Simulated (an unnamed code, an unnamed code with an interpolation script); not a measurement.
# ThGeO4 (I4_1/amd): quasiparticle bands by Wannier interpolation

Aim: the G0W0 bands of ThGeO4 (I4_1/amd) along the symmetry lines, with the gap off the mesh.

Calculated with the unnamed code; LDA, Wannier functions and G0W0, plane waves, PAW.

Most raw output is cut from this account.

## (1) Starting point

The structure is tetragonal, space group I4_1/amd (No. 141). Conventional cell: a = 7.230 Å, b = 7.230 Å, c = 6.539 Å, α = 90.00°, β = 90.00°, γ = 90.00°. Nearest to Th lie 8 O at 2.36 to 2.47 Å. Ge has 4 O at 1.75 Å nearest. O has 1 Ge at 1.75 Å and 2 Th at 2.36 to 2.47 Å nearest. Farther neighbours and most contacts between anions are not listed.

The cell and positions come from the Crystallography Open Database and are kept as given unless a step says otherwise. Spin-orbit coupling is left out unless a step names it.

## (2) LDA bands

Levels along a band path, at the cheap level, show where the edges lie and whether the meshes to come will hold them.

This step: DFT, LDA, plane waves, PAW; PAW set soft_1.

The input, input.yaml:

```yaml
crystal:
  lattice:
    - [-3.615, 3.615, 3.2695]
    - [3.615, -3.615, 3.2695]
    - [3.615, 3.615, -3.2695]
  atoms:
    - { symbol: Th, position: [0.0, 0.0, 0.0] }
    - { symbol: Th, position: [0.75, 0.25, 0.5] }
    - { symbol: Ge, position: [0.5, 0.5, 0.0] }
    - { symbol: Ge, position: [0.25, 0.75, 0.5] }
    - { symbol: O, position: [0.5017, 0.3214, 0.1803] }
    - { symbol: O, position: [0.0714, 0.3911, 0.3197] }
    - { symbol: O, position: [0.1411, 0.3214, 0.8197] }
    - { symbol: O, position: [0.0714, 0.7517, 0.6803] }
    - { symbol: O, position: [0.2483, 0.9286, 0.3197] }
    - { symbol: O, position: [0.6786, 0.4983, 0.8197] }
    - { symbol: O, position: [0.6089, 0.9286, 0.6803] }
    - { symbol: O, position: [0.6786, 0.8589, 0.1803] }
kpoints:
  mp_grid: { grid: [4, 4, 4] }
  band_path:
    path:
      - [[0.0, 0.0, 0.0], [0.0, 0.0, 0.5], [-0.5, 0.5, 0.5], [0.0, 0.0, 0.0], [0.4544966, 0.4544966, -0.4544966]]
      - [[-0.4544966, 0.5455034, 0.4544966], [-0.5, 0.5, 0.5]]
      - [[0.0, 0.0, 0.5], [0.25, 0.25, 0.25], [0.0, 0.5, 0.0], [0.0, 0.0, 0.0]]
    npoints: 10
hamiltonian:
  xc: lda
  pseudopotentials: { kind: paw, paw: { folder: soft_1 }, xc_functional: pbe }
scf:
  occupations: { method: fermi_dirac, width: 0.02 }
  n_extra_bands: 90
output:
  eigenvalues: true
  fatbands: true
  write_density: true
  write_potential: true
  elf: true
  volumetric_format: npy
```

The run is started by

```console
$ dft run input.yaml --threads 8 --pin off --max-ram 18432MiB --backend cpu --events-out ev --progress --plain --runs-dir out
```

The job ended after 10 s (8 threads of INTEL XEON PLATINUM 8581C at 2.10GHz (Emerald Rapids), shared host; peak memory 1.8 GiB; 79 s of CPU time).

Numbers from this step:

| Item | Value |
| --- | --- |
| filled bands | 50 |
| gap | 3.927 eV |
| valence top at | M |
| conduction bottom at | Γ |
| least direct gap | 4.087 eV |

The gap is indirect, with the least direct gap 0.16 eV higher.

The electronic bands at the labelled points (eV, zero at the top of the highest nominally filled band):

```csv
point,band 47,band 48,band 49,band 50,band 51,band 52,band 53,band 54
Γ,-0.45,-0.24,-0.16,-0.16,3.93,5.35,5.38,5.56
halfway,-0.56,-0.54,-0.51,-0.38,4.38,5.41,5.44,5.54
X,-0.76,-0.76,-0.63,-0.63,5.09,5.09,5.53,5.53
halfway,-0.76,-0.76,-0.51,-0.51,5.12,5.12,5.38,5.38
M,-0.90,-0.90,0.00,0.00,5.14,5.14,5.28,5.28
halfway,-0.71,-0.57,-0.51,-0.05,4.65,5.39,5.44,5.45
Γ,-0.45,-0.24,-0.16,-0.16,3.93,5.35,5.38,5.56
halfway,-0.84,-0.32,-0.08,-0.08,4.83,5.09,5.44,5.51
Z,-0.94,-0.86,0.00,0.00,4.94,5.29,5.29,5.32
jump to Z0,-0.94,-0.86,0.00,0.00,4.94,5.29,5.29,5.32
halfway,-0.93,-0.87,0.00,0.00,5.04,5.24,5.28,5.28
M,-0.90,-0.90,0.00,0.00,5.14,5.14,5.28,5.28
jump to X,-0.76,-0.76,-0.63,-0.63,5.09,5.09,5.53,5.53
halfway,-0.73,-0.73,-0.47,-0.47,5.11,5.11,5.52,5.52
P,-0.89,-0.89,-0.38,-0.38,5.08,5.08,5.53,5.53
halfway,-0.83,-0.70,-0.39,-0.31,4.94,5.15,5.48,5.55
N,-0.70,-0.67,-0.39,-0.04,4.86,5.16,5.45,5.58
halfway,-0.64,-0.50,-0.31,-0.08,4.58,5.19,5.41,5.52
Γ,-0.45,-0.24,-0.16,-0.16,3.93,5.35,5.38,5.56
```

ELF in the ac plane of the conventional cell at fractional y = 0.000, with atoms of Th and Ge and O within 0.2 Å of it. It is the smooth field of the valence electrons, not physical close to the nuclei.

Ten even steps from '_' (0.02) to '@' (0.80), each cell a mean:
```
..**%%----##@@%%==::..--**@@%%++::##%%--
%%@@##::__::----++####**------....==@@@@
##**==--::....==@@@@%%@@##::__::----++##
::--**%%%%++::##%%--..**@@--::##%%##==::
..++@@@@@@%%--##%%..__==%%==**@@%%@@%%::
::##%%++##@@==**@@**==%%%%==%%@@++##%%==
--**@@##@@@@==--##@@@@%%++::%%@@%%%%%%==
..--##@@@@##--__::====--....**@@@@%%++::
--..==++++--..______________::++++==--..
::::--::..________......______..::::::..
::::::..______....::::::..________..::::
::::..________..::::::::::..______....::
....______....::::....::--::..______....
________::==++==::..--..==++++--________
==--....++%%@@%%++::..--##%%@@##::__::--
@@%%==::%%@@%%%%%%==--**@@%%@@@@==--##@@
++%%%%--%%@@++##%%==::##%%++##@@++++@@**
__++@@==**@@%%@@%%--..**@@@@@@%%==##%%..
```
Columns run along a (7.2 Å), rows up along c (6.5 Å), edges of the conventional cell, whose origin can differ from the input's. Atoms in or near the plane, at fractional coordinates: Th at (0.00, 0.00), Th at (0.50, 0.75), Ge at (0.00, 0.50), Ge at (0.50, 0.25), O at (0.32, 0.07), O at (0.68, 0.07), O at (0.82, 0.68), O at (0.18, 0.68).

Valence density in the ac plane of the conventional cell at fractional y = 0.000, with atoms of Th and Ge and O within 0.2 Å of it. It is the smooth field of the valence electrons, not physical close to the nuclei.

Ten steps, logarithmic in the rise over the least value, from '_' (0 e/Å³) to '@' (35 e/Å³), each cell a mean:
```
::----....::::::........::::::....::--::
----::..____....::::::::......____..----
::::....______..--------::..____....::::
....::::::....::----::----....::::::....
__..==++++--..::--::::----::::==++==::..
..::++****==::::--------::..::++**++--..
::::==++++--....::----::....::==++++--::
**==------..____........____..::------++
@@**::....______________________....==%%
%%++..____________________________..--##
==::..____________......____________..--
....____________..--==::..____________..
______________..--##%%++..______________
____________....==%%@@**::..____________
....____..::------****==::--::..____....
--::....::==++++--::::::==++++--....::--
----::..::++**++--....::++****==::::----
::----::::==++++::..__::==++++--..::--::
```
Columns run along a (7.2 Å), rows up along c (6.5 Å), edges of the conventional cell, whose origin can differ from the input's. Atoms in or near the plane, at fractional coordinates: Th at (0.00, 0.00), Th at (0.50, 0.75), Ge at (0.00, 0.50), Ge at (0.50, 0.25), O at (0.32, 0.07), O at (0.68, 0.07), O at (0.82, 0.68), O at (0.18, 0.68).

## (3) Wannier functions (O:2p Th:5f) on 8×8×8

Localised functions give a small Hamiltonian that interpolates between mesh points at no cost.

This step: maximally localised Wannier functions, LDA, plane waves, PAW; PAW set soft_1.

input.yaml, the sections that differ from step 2:

```yaml
kpoints:
  mp_grid: { grid: [4, 4, 4] }
scf:
  occupations: { method: fixed }
  n_extra_bands: 90
output:
  wannier:
    kmesh: [8, 8, 8]
    projections: [{ species: O, l: p, shell: 2 }, { species: Th, l: f, shell: 5 }]
    minimise: true
    write_hr: true
    seedname: w
    conv_tol: 1.0e-06
    max_iter: 20000
    stability_check: false
    disentanglement:
      window: [2.39, 15.23]
      frozen_window: [2.39, 11.89]
      conv_tol: 1.0e-08
# crystal, hamiltonian: as in step 2
```

Wall time 1.8 min (8 threads); peak memory 5.7 GiB.

Numbers from this step:

| Item | Value |
| --- | --- |
| gauge-invariant spread | 58.81 Å² |
| diagonal spread | 0.02112 Å² |
| off-diagonal spread | 5.531 Å² |
| total spread | 64.36 Å² |
| least projectability | 0.06706 |
| localisation steps | 1760 |
| disentanglement steps | 127 |
| r.m.s. interpolation error | 1.07e-4 eV |
| r.m.s. error near the gap | 1.12e-4 eV |

Near the gap the model misses directly solved bands by 0.1 meV r.m.s. and by 2 meV at most in the window tested. This tests the starting bands, not the corrections carried with them.

Wannier functions, by row:

```csv
function,x (Å),y (Å),z (Å),spread (Å²),nearest atom,distance (Å)
1,0,1.265,2.005,1.391,O5,0.104
2,0,1.283,2.12,0.995,O5,0.028
3,0,1.024,2.419,3.359,O5,0.423
4,2.35,0,0.371,1.391,O6,0.104
5,2.591,0,0.784,3.359,O6,0.423
6,2.332,0,0.486,0.995,O6,0.028
7,3.615,2.35,-1.264,1.391,O7,0.104
8,3.615,2.332,-1.149,0.995,O7,0.028
9,3.615,2.591,-0.85,3.359,O7,0.423
10,4.88,0,0.371,1.391,O8,0.104
11,4.639,0,0.784,3.359,O8,0.423
12,4.898,0,0.486,0.995,O8,0.028
13,3.615,-1.265,2.899,1.391,O9,0.104
14,3.615,-1.283,2.784,0.995,O9,0.028
15,3.615,-1.024,2.485,3.359,O9,0.423
16,2.35,3.615,1.264,1.391,O10,0.104
17,2.591,3.615,0.85,3.359,O10,0.423
18,2.332,3.615,1.149,0.995,O10,0.028
19,3.615,1.265,2.899,1.391,O11,0.104
20,3.615,1.283,2.784,0.995,O11,0.028
21,3.615,1.024,2.485,3.359,O11,0.423
22,1.265,0,4.534,1.391,O12,0.104
23,1.024,0,4.12,3.359,O12,0.423
24,1.283,0,4.419,0.995,O12,0.028
25,0,0,0,1.402,Th1,0
26,0,0,0.27,1.366,Th1,0.27
27,0,0,-0.27,1.366,Th1,0.27
28,0,0,0,1.273,Th1,0
29,0,0,0,1.041,Th1,0
30,0,0,-0.007,1.377,Th1,0.007
31,0,0,0.007,1.377,Th1,0.007
32,0,3.615,1.635,1.402,Th2,0
33,0,3.615,1.365,1.366,Th2,0.27
34,0,3.615,1.905,1.366,Th2,0.27
35,0,3.615,1.635,1.273,Th2,0
36,0,3.615,1.635,1.041,Th2,0
37,0,3.615,1.642,1.377,Th2,0.007
38,0,3.615,1.627,1.377,Th2,0.007
```

Frozen up to 4.43 eV; above it the model need not follow the bands. The electronic bands at the labelled points (eV, zero at the valence-band top):

```csv
point,band 47,band 48,band 49,band 50,band 51,band 52,band 53,band 54
Γ,-0.45,-0.24,-0.16,-0.16,3.93,5.35,5.38,5.56
halfway,-0.56,-0.54,-0.51,-0.38,4.38,5.41,5.44,5.54
X,-0.76,-0.76,-0.63,-0.63,5.11,5.11,5.53,5.53
halfway,-0.76,-0.76,-0.51,-0.51,5.13,5.13,5.43,5.43
M,-0.90,-0.90,0.00,0.00,5.14,5.14,5.29,5.29
halfway,-0.71,-0.57,-0.51,-0.05,4.70,5.39,5.45,5.46
Γ,-0.45,-0.24,-0.16,-0.16,3.93,5.35,5.38,5.56
halfway,-0.84,-0.32,-0.08,-0.08,4.83,5.09,5.45,5.51
Z,-0.94,-0.86,0.00,0.00,4.94,5.29,5.29,5.32
jump to Z0,-0.94,-0.86,0.00,0.00,4.94,5.29,5.29,5.32
halfway,-0.93,-0.87,0.00,0.00,5.04,5.24,5.29,5.29
M,-0.90,-0.90,0.00,0.00,5.14,5.14,5.29,5.29
jump to X,-0.76,-0.76,-0.63,-0.63,5.11,5.11,5.53,5.53
halfway,-0.73,-0.73,-0.47,-0.47,5.11,5.11,5.54,5.54
P,-0.89,-0.89,-0.38,-0.38,5.11,5.11,5.54,5.54
halfway,-0.83,-0.70,-0.39,-0.31,4.95,5.18,5.49,5.55
N,-0.70,-0.67,-0.39,-0.04,4.86,5.16,5.47,5.61
halfway,-0.64,-0.50,-0.31,-0.08,4.59,5.19,5.41,5.52
Γ,-0.45,-0.24,-0.16,-0.16,3.93,5.35,5.38,5.56
```

The same for Kohn-Sham, solved directly:

```csv
point,band 47,band 48,band 49,band 50,band 51,band 52,band 53,band 54
Γ,-0.45,-0.24,-0.16,-0.16,3.93,5.35,5.38,5.56
X,-0.76,-0.76,-0.63,-0.63,5.09,5.09,5.53,5.53
M,-0.90,-0.90,0.00,0.00,5.14,5.14,5.28,5.28
Γ,-0.45,-0.24,-0.16,-0.16,3.93,5.35,5.38,5.56
Z,-0.94,-0.86,0.00,0.00,4.94,5.29,5.29,5.32
Z0,-0.94,-0.86,0.00,0.00,4.94,5.29,5.29,5.32
M,-0.90,-0.90,0.00,0.00,5.14,5.14,5.28,5.28
X,-0.76,-0.76,-0.63,-0.63,5.09,5.09,5.53,5.53
P,-0.89,-0.89,-0.38,-0.38,5.08,5.08,5.53,5.53
N,-0.70,-0.67,-0.39,-0.04,4.86,5.16,5.45,5.58
Γ,-0.45,-0.24,-0.16,-0.16,3.93,5.35,5.38,5.56
```

## (4) G0W0 at every point of the mesh: 4×4×4 mesh, 712 empty bands, screening to 150 eV, PAW set soft_1 files

G0W0 replaces the xc potential by the self-energy, built once from these orbitals. Only a window of levels is corrected, while the sums run over the empty bands that the input names.

This step: G0W0 on LDA, plane waves, PAW; PAW set soft_1.

input.yaml, the sections that differ from step 3:

```yaml
scf:
  occupations: { method: fixed }
gw:
  n_empty_bands: 712
  ecut_chi: 150.0
  qp_bands: [v22, c1]
  screening: { model: contour_deformation }
# crystal, kpoints, hamiltonian: as in step 3
# output: removed
```

Elapsed: 15 min, on 8 threads; peak memory 6.9 GiB.

Numbers from this step:

| Quantity | Value |
| --- | --- |
| bands summed | 762 |
| RPA ε∞ on this mesh (eigenvalues) | 3.766, 3.766, 4.129 |
| plane waves in the screening matrix | 711 |
| q-points in the mesh | 64 |
| G0W0 gap on the mesh | 6.026 eV |
| k of the valence top | -0.5, -0.5, -0.5 |
| k of the conduction bottom | 0, 0, 0 |
| starting gap on the mesh | 3.927 eV |
| Z at the valence top | 0.7706 |
| Z at the conduction bottom | 0.8228 |
| least direct G0W0 gap on the computed points | 6.175 eV |

The gap on the mesh goes from 3.93 eV to 6.03 eV, a correction of +2.10 eV. Between the two edge states, bare exchange in place of the xc potential would open the gap by 10.60 eV, and correlation takes back 8.50 eV.

## (5) Interpolating the corrections

A script adds the corrections, carried to the Wannier functions and back, to the LDA levels, along the path and on a 13×13×13 mesh.

```
G0W0 gap over the zone     : 6.026 eV
valence top at             : M
conduction bottom at       : Γ
starting gap over the zone : 3.927 eV
least direct G0W0 gap      : 6.175 eV
G0W0 gap on the mesh       : 6.026 eV
valence width, start       : 4.924 eV
valence width, G0W0        : 5.140 eV
gap by a rigid shift       : 6.025 eV
```

[end of part 1 of 2]

[Paths, hosts, dates, memory and timing lines, banners, echoed tables and standing remarks are left out of the program output.]

[Logs are printed without paths, hosts, clocks, repeated set-up lines and the standing remarks that a program may print on its own settings, such as how far it seeks lower states.]

[Runs of the session that timed out or met a known fault of the program may be left out.]

[Hosts, paths, dates, database ids (printed as entryN), source tags and the programs' standing remarks are cut or masked in the printed files.]
